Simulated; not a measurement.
# Scatterers in a linear C chain, part 5 of 5

Which defect blocks the current most, and in which spin?

DFT PBE, plane waves, PAW; relaxation of a chain's period (the session's first sound run).

So far, transmission at the energy nearest the Fermi level, one spin: step 4 (the open system, 16 atoms, defect one atom moved sideways, not relaxed) 1.65; step 7 (transmission, 18 atoms, defect HH set into the chain) 0.0282; step 10 (transmission between the leads, 17 atoms, defect Cl placed at the side, top site) 1.07.

## Step 12: A varied input: hamiltonian.dispersion = "d3bj"

This step: DFT PBE, plane waves, PAW; transmission of a junction in a chain; changed: hamiltonian.dispersion = "d3bj".

System of this step: linear C chain, one atom moved sideways, not relaxed. The cell holds 16 atoms: 16 C. Its edges and angles: a = 7.500 Å, b = 7.500 Å, c = 20.520 Å, α = 90.0°, β = 90.0°, γ = 90.0°. Regions: held atoms, 8 atoms (8 C); free atoms, 8 atoms (8 C). Vacuum lies along a and b. The structure's axis is c.

The atoms of the transmission run (one atom moved sideways, not relaxed) are kept and the input is varied, to see whether the result depends on it. The ELF is not written this time.

Contents of input.yaml:

```yaml
crystal:
  lattice:
    - [7.5, 0.0, 0.0]
    - [0.0, 7.5, 0.0]
    - [0.0, 0.0, 20.5202488107]
  atoms:
    - { symbol: C, position: [0.5, 0.5, 0.0] }
    - { symbol: C, position: [0.5, 0.5, 0.0625] }
    - { symbol: C, position: [0.5, 0.5, 0.125] }
    - { symbol: C, position: [0.5, 0.5, 0.1875] }
    - { symbol: C, position: [0.5, 0.5, 0.25] }
    - { symbol: C, position: [0.5, 0.5, 0.3125] }
    - { symbol: C, position: [0.5, 0.5, 0.375] }
    - { symbol: C, position: [0.5, 0.5, 0.4375] }
    - { symbol: C, position: [0.606666667, 0.5, 0.5] }
    - { symbol: C, position: [0.5, 0.5, 0.5625] }
    - { symbol: C, position: [0.5, 0.5, 0.625] }
    - { symbol: C, position: [0.5, 0.5, 0.6875] }
    - { symbol: C, position: [0.5, 0.5, 0.75] }
    - { symbol: C, position: [0.5, 0.5, 0.8125] }
    - { symbol: C, position: [0.5, 0.5, 0.875] }
    - { symbol: C, position: [0.5, 0.5, 0.9375] }
kpoints:
  mp_grid: { grid: [1, 1, 6] }
scf:
  occupations: { method: fermi_dirac, width: 0.05 }
hamiltonian:
  xc: pbe
  dispersion: d3bj
output:
  transmission:
    e_range: [-2, 2]
    de: 0.035
    kmesh: [1, 1]
    reduced_basis: true
    leads: [[15, 0]]
  dos: { projected: true, e_range: [-4, 3] }
  write_potential: true
  write_density: true
  volumetric_format: npy
```

The run is started by

```
$ dft run input.yaml --threads 4 --pin off --max-ram 8192MiB --backend cpu --events-out ev --progress --plain --runs-dir out
```

Numbers of over 12 decimals in the logs are rounded to 6 here.

Log:

```text
[...]
Crystal: 16 atoms, lattice volume = 1154.264 Å³
Basis set: ecut = 420 eV, 22613 PW (Γ)
Bands: 48, of which v1, the nominal top of the filled ones, is band 32 counted from 1 (31 counted from 0)
Symmetry: 4 space group operations
[...]
k-points: 4 of 6
[...]
SCF iter   1: F=—  HF=-3997.272237 eV  |F-HF|=—  |Δ(HF+E_count)|=         —  Δρ=3.77e-3  dr2=1.40e-1  ethr=1.77e-3  ⟨swp⟩=12.8  Hψ=1320  notcnv=0  defer=16
[...]
SCF iter   7: F=-3997.275232 eV  HF=-3997.275232 eV  |F-HF|=5.15e-8  |Δ(HF+E_count)|=   1.16e-6  Δρ=1.77e-6  dr2=3.00e-8  ethr=1.56e-10  ⟨swp⟩=23.5  Hψ=1230  notcnv=0
SCF 1 converged in 7 iterations: F = -3997.275232 eV  dr2 = 3.00e-8
[...]
transmission: 26 of 156 steps passed
transmission: 52 of 156 steps passed
[...]
transmission: 156 of 156 steps passed
[...]
SCF converged after 7 iterations
Free energy (F): -3997.275232 eV
[...]
Internal energy: -3997.247042 eV  (E = F + TS)
E sigma→0 (E₀):  -3997.261137 eV
Entropy (-TS):   -0.028190 eV (-1.762 meV/atom)
Fermi energy:    -3.883527 eV
[...]
--- Band table (eV) ---
  k-point 0: bands = [... 28 lower, -6.0470, -5.8425, -4.3279, -3.9240, -3.8041, -3.7442, -2.1238, -1.2734, ... 12 higher]
  k-point 1: bands = [... 28 lower, -5.8205, -5.6274, -4.5236, -4.1780, -3.7283, -3.3562, -2.2454, -1.5841, ... 12 higher]
  k-point 2: bands = [... 28 lower, -5.5312, -5.3039, -4.8252, -4.5622, -3.4379, -2.9289, -2.4889, -2.0260, ... 12 higher]
  k-point 3: bands = [... 28 lower, -5.3286, -5.0347, -5.0193, -4.8657, -3.2766, -2.6390, -2.5548, -2.4072, ... 12 higher]
--- Transmission ---
  basis      : 497 plane waves across, 26 finite elements along
  points     : 1, standing for a mesh of 1 x 1
[...]
filled         : 62.4 meV over the level at which it is neutral
    channels       : 2.000000e0 a spin
[...]
junction   : crystal 0 to crystal 0, 0.11 to 19.35 Å
    transmission   : 1.652447e0 a spin
[...]
conductance    : 2.2748e14 S/m² at 300 K (2.2747e14 on every other energy)
[...]
resistance     : 7.6604e-4 Ω µm² beyond half of each lead's own
```

It took 15 s on 4 threads of Arm Neoverse V2, shared host; peak memory 1.2 GiB; 48 s of CPU time.

Numbers from this step:

* energy at zero smearing: -3997.2611 eV
* transmission at the energy nearest the Fermi level, one spin: 1.652
* step of the lead's Hamiltonian: 9.3 meV
* conductance of the junction: 1.651 G₀

Table of transmission, one spin by energy, zero at the Fermi level:

```csv
energy (eV),"transmission, one spin"
-2.00,1.73
-1.90,1.73
-1.79,1.74
-1.69,1.74
-1.58,1.74
-1.48,1.74
-1.37,1.74
-1.23,1.74
-1.12,1.74
-1.02,1.74
-0.92,1.73
-0.81,1.73
-0.70,1.73
-0.60,1.72
-0.49,1.71
-0.39,1.70
-0.28,1.69
-0.18,1.68
-0.07,1.66
-0.01,1.65
0.07,1.64
0.17,1.62
0.28,1.60
0.38,1.58
0.48,1.56
0.59,1.54
0.69,1.51
0.80,1.49
0.91,1.46
1.01,1.44
1.11,1.41
1.22,1.39
1.36,1.35
1.47,1.32
1.57,1.30
1.68,1.27
1.78,1.24
1.89,1.22
1.99,1.19
```

The open channels of the lead, one spin stays at 2 for energy from -2 to 1.99 eV.

It took 15 s against 16 s for the run it varies, and the conductance is 1.65 G₀ against 1.65 G₀.

The transmission at the energy nearest the Fermi level, one spin, channels at the energy nearest the Fermi level, one spin, step of the lead's Hamiltonian and conductance of the junction stay within 0.2 % plus 0.001 of the run it varies.

## Step 13: What came out

```yaml
conductance_of_the_perfect_wire: 2.00 G₀
conductance_one_atom_moved_sideways_not_relaxed: 1.65 G₀
thermopower_one_atom_moved_sideways_not_relaxed: 0.717 μV/K
conductance_hh_set_into_the_chain: 0.0283 G₀
thermopower_hh_set_into_the_chain: -2.47 μV/K
conductance_cl_placed_at_the_side_top_site: 1.07 G₀
thermopower_cl_placed_at_the_side_top_site: -0.176 μV/K
```

In words: The lowest conductance comes with HH set into the chain (0.0283 G₀) and the highest with one atom moved sideways, not relaxed (1.65 G₀). With one atom moved sideways, not relaxed, 83 % of the conductance of that run's own lead (2.00 G₀) is left. With HH set into the chain, 1 % of the conductance of that run's own lead (2.00 G₀) is left, so it blocks most of the current. With Cl placed at the side, top site, 53 % of the conductance of that run's own lead (2.00 G₀) is left. Transport is coherent and elastic here: the atoms are frozen, so scattering by vibrations plays no part. Adsorbates are named by the site where they were placed; the distances after each relaxation show where they ended. The free region is short: held atoms still bear up to 4.6 eV/Å after a relaxation, and in that cell it isn't centred on the defect. The adsorbed Cl moved by 1.0 Å in the relaxation, so the site named is where it was put. A cell with an odd number of electrons ran without spin; a level of the scatterer near the Fermi level could split if spin were allowed. The program marked the mesh across the current as unconverged: one point across may be too few, as where atoms come near their images or a face has no vacuum. The lead's cell of one atom keeps the chain straight and evenly spaced; a zigzag or dimerised form may lie lower.

[Logs are printed without paths, hosts, clocks, repeated set-up lines and the standing remarks that a program may print on its own settings, such as how far it seeks lower states.]

[Hosts, paths, dates, database ids (printed as entryN), source tags and the programs' standing remarks are cut or masked in the printed files.]
